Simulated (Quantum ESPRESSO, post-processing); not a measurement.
# 1T-PtSSe, 1 layer: a series in biaxial strain, part 2 of 2

Aim: how the results for 1T-PtSSe, 1 layer change with biaxial strain.

Quantum ESPRESSO 7.5; plane-wave DFT, PBE, GBRV ultrasoft pseudopotentials.

So far. Step 9 (Relaxation with pw.x, 3 %): The relaxation lowers the energy by 13 meV an atom.

### Step 10. Ground state, 3 %

The input, m7.scf.in:

```
&control
  prefix = 'm7.scf'
  outdir = './out'
  pseudo_dir = './pseudo'
  calculation = 'scf'
  tprnfor = .true.
  tefield = .true.
  dipfield = .true.
/
&system
  ibrav = 0
  nat = 3
  ntyp = 3
  ecutwfc = 40
  ecutrho = 200
  occupations = 'smearing'
  smearing = 'fd'
  degauss = 0.002
  edir = 3
  emaxpos = 0.97
  eopreg = 0.04
  eamp = 0.0
  nbnd = 18
/
&electrons
  conv_thr = 1e-09
  mixing_beta = 0.4
  electron_maxstep = 120
  mixing_mode = 'plain'
/
ATOMIC_SPECIES
  Se  78.9710  se_pbe_v1.uspp.F.UPF
  Pt  195.0840  pt_pbe_v1.4.uspp.F.UPF
  S   32.0600  s_pbe_v1.4.uspp.F.UPF
CELL_PARAMETERS angstrom
  3.76774308176000 0.00000000000000 0.00000000000000
  -1.88387154088000 3.26296122354000 0.00000000000000
  0.00000000000000 0.00000000000000 17.12240764700000
ATOMIC_POSITIONS crystal
  Se  0.666666666700 0.333333333300 0.431405929500
  Pt  0.000000000000 0.000000000000 0.505544016100
  S   0.333333333300 0.666666666700 0.572790310300
K_POINTS automatic
  12 12 1 0 0 0
```

On the command line:

```bash
$ OMP_NUM_THREADS=1 mpirun -n 8 pw.x -nk 8 -in m7.scf.in > m7.scf.out
```

The job ended after 31 s (8 MPI ranks of Arm Neoverse V1, shared host; peak memory 0.95 GiB; 4.1 min of CPU time).

This step gave:

* free energy: -3788.7862 eV
* Fermi energy: -0.913 eV
* dipole along the normal: -0.04930 e·Å
* valence top, on the run's zero: -1.534 eV
* conduction bottom, on the run's zero: -0.2117 eV
* gap by band count: 1.322 eV

### Step 11. Relaxation with pw.x, 4 %

The input, m8.relax.in:

```
&control
  prefix = 'm8.relax'
  outdir = './out'
  pseudo_dir = './pseudo'
  nstep = 40
  forc_conv_thr = 0.0003
  calculation = 'relax'
  tstress = .true.
/
&system
  ibrav = 0
  nat = 3
  ntyp = 3
  ecutwfc = 50
  ecutrho = 250
  occupations = 'smearing'
  smearing = 'fd'
  degauss = 0.002
/
&electrons
  conv_thr = 1e-09
  mixing_beta = 0.4
  electron_maxstep = 120
  mixing_mode = 'plain'
/
&ions
/
ATOMIC_SPECIES
  Se  78.9710  se_pbe_v1.uspp.F.UPF
  Pt  195.0840  pt_pbe_v1.4.uspp.F.UPF
  S   32.0600  s_pbe_v1.4.uspp.F.UPF
CELL_PARAMETERS angstrom
  3.80432311168000 0.00000000000000 0.00000000000000
  -1.90216155584000 3.29464045872000 0.00000000000000
  0.00000000000000 0.00000000000000 17.12240764700000
ATOMIC_POSITIONS crystal
  Se  0.666666666700 0.333333333300 0.427764285100
  Pt  0.000000000000 0.000000000000 0.505791192200
  S   0.333333333300 0.666666666700 0.576184778600
K_POINTS automatic
  12 12 1 0 0 0
```

On the command line:

```bash
$ OMP_NUM_THREADS=1 mpirun -n 8 pw.x -nk 8 -in m8.relax.in > m8.relax.out
```

It took 95 s on 8 MPI ranks; peak memory 1.1 GiB.

Step by step:

| step | energy less that of the first step (eV) | largest force (eV/Å) |
| --- | --- | --- |
| 1 | 0.0000 | 0.8645 |
| 2 | -0.0237 | 0.6761 |
| 3 | -0.0439 | 0.4681 |
| 4 | -0.0618 | 0.1941 |
| 5 | -0.0647 | 0.0462 |
| 6 | -0.0648 | 0.0237 |
| 7 | -0.0648 | 0.0001 |

The atoms that moved most (Å):

| atom | dx | dy | dz | length |
| --- | --- | --- | --- | --- |
| Se1 | 0.000 | 0.000 | 0.083 | 0.083 |
| S3 | 0.000 | 0.000 | -0.077 | 0.077 |
| Pt2 | 0.000 | 0.000 | -0.005 | 0.005 |

The relaxed structure:

```xyz
3
Lattice="3.8043 0.0000 0.0000 -1.9022 3.2946 0.0000 0.0000 0.0000 17.1224" Properties=species:S:1:pos:R:3
Se    1.9022    1.0982    7.4070
Pt    0.0000    0.0000    8.6550
S     0.0000    2.1964    9.7884
```

The relaxation lowers the energy by 22 meV an atom.

Read from the output:

* free energy: -3788.7625 eV
* Fermi energy: -0.9933 eV

### Step 12. SCF with pw.x, 4 %

The input, m8.scf.in:

```
&control
  prefix = 'm8.scf'
  outdir = './out'
  pseudo_dir = './pseudo'
  calculation = 'scf'
  tprnfor = .true.
  tefield = .true.
  dipfield = .true.
/
&system
  ibrav = 0
  nat = 3
  ntyp = 3
  ecutwfc = 40
  ecutrho = 200
  occupations = 'smearing'
  smearing = 'fd'
  degauss = 0.002
  edir = 3
  emaxpos = 0.97
  eopreg = 0.04
  eamp = 0.0
  nbnd = 18
/
&electrons
  conv_thr = 1e-09
  mixing_beta = 0.4
  electron_maxstep = 120
  mixing_mode = 'plain'
/
ATOMIC_SPECIES
  Se  78.9710  se_pbe_v1.uspp.F.UPF
  Pt  195.0840  pt_pbe_v1.4.uspp.F.UPF
  S   32.0600  s_pbe_v1.4.uspp.F.UPF
CELL_PARAMETERS angstrom
  3.80432311168000 0.00000000000000 0.00000000000000
  -1.90216155584000 3.29464045872000 0.00000000000000
  0.00000000000000 0.00000000000000 17.12240764700000
ATOMIC_POSITIONS crystal
  Se  0.666666666700 0.333333333300 0.432589275100
  Pt  0.000000000000 0.000000000000 0.505477408600
  S   0.333333333300 0.666666666700 0.571673572200
K_POINTS automatic
  12 12 1 0 0 0
```

On the command line:

```bash
$ OMP_NUM_THREADS=1 mpirun -n 8 pw.x -nk 8 -in m8.scf.in > m8.scf.out
```

The job ended after 30 s (8 MPI ranks; peak memory 0.94 GiB; 4 min of CPU time).

Read from the output:

| Item | Value |
| --- | --- |
| free energy | -3788.7405 eV |
| Fermi energy | -0.9608 eV |
| dipole along the normal | -0.04978 e·Å |
| valence top, on the run's zero | -1.594 eV |
| conduction bottom, on the run's zero | -0.3469 eV |
| gap by band count | 1.247 eV |

### Step 13. The series side by side

The series in one table, energies over the lowest:

| biaxial strain | energy (eV) | gap along the path (eV) | upper vacuum level over the valence top of the mesh (eV) | lower vacuum level over that top (eV) |
| --- | --- | --- | --- | --- |
| -4 % | 0.1187 | 1.367 | 6.137 | 5.417 |
| -3 % | 0.0666 | 1.482 | 6.239 | 5.511 |
| -2 % | 0.0296 | 1.56 | 6.308 | 5.575 |
| -1 % | 0.0075 | 1.541 | 6.339 | 5.604 |
| 0 % | 0.0000 | 1.499 | 6.363 | 5.627 |
| 1 % | 0.0066 | 1.441 | 6.357 | 5.622 |
| 2 % | 0.0270 | 1.372 | 6.338 | 5.606 |
| 3 % | 0.0603 | 1.298 | 6.313 | 5.588 |
| 4 % | 0.1062 | 1.22 | 6.288 | 5.57 |

### Step 14. The arithmetic

A parabola through the energies within ±2 % has E = 70.68 eV × ε² -0.062 eV × ε; for the curvature, over A = 11.588 Å² this is 70.68 × 1/11.588 × 16.02 = 98 N/m.

### Step 15. What came out

| Property | Result |
| --- | --- |
| C11 + C12 | 98 N/m |
| gap along the path, at -4 % and at 4 % | 1.37, 1.22 eV |
| upper vacuum level over the valence top of the mesh, at -4 % and at 4 % | 6.14, 6.29 eV |
| lower vacuum level over that top, at -4 % and at 4 % | 5.42, 5.57 eV |

In words: The series holds 9 members; C11 + C12: 98 N/m (PBE, GBRV ultrasoft). The energy is lowest near zero strain. From -4 % to 4 % the gap along the path goes from 1.37 to 1.22 eV by way of 1.56 at -2 %. From -4 % to 4 % the upper vacuum level over the valence top of the mesh goes from 6.14 to 6.29 eV by way of 6.36 at 0 %. From -4 % to 4 % the lower vacuum level over that top goes from 5.42 to 5.57 eV by way of 5.63 at 0 %. Semilocal gaps are too small; the 1×1 cell can't ripple over many cells under compression as a free sheet would. No spin-orbit coupling.

[Logs are printed without paths, hosts, clocks, repeated set-up lines and the standing remarks that a program may print on its own settings, such as how far it seeks lower states.]

[Hosts, paths, dates, database ids (printed as entryN), source tags and the programs' standing remarks are cut or masked in the printed files.]

[Maps of the electrostatic potential energy from the unnamed code leave out the sawtooth potential of an applied field or a dipole correction, so their vacuum need not be flat; planar profiles and work functions include it.]
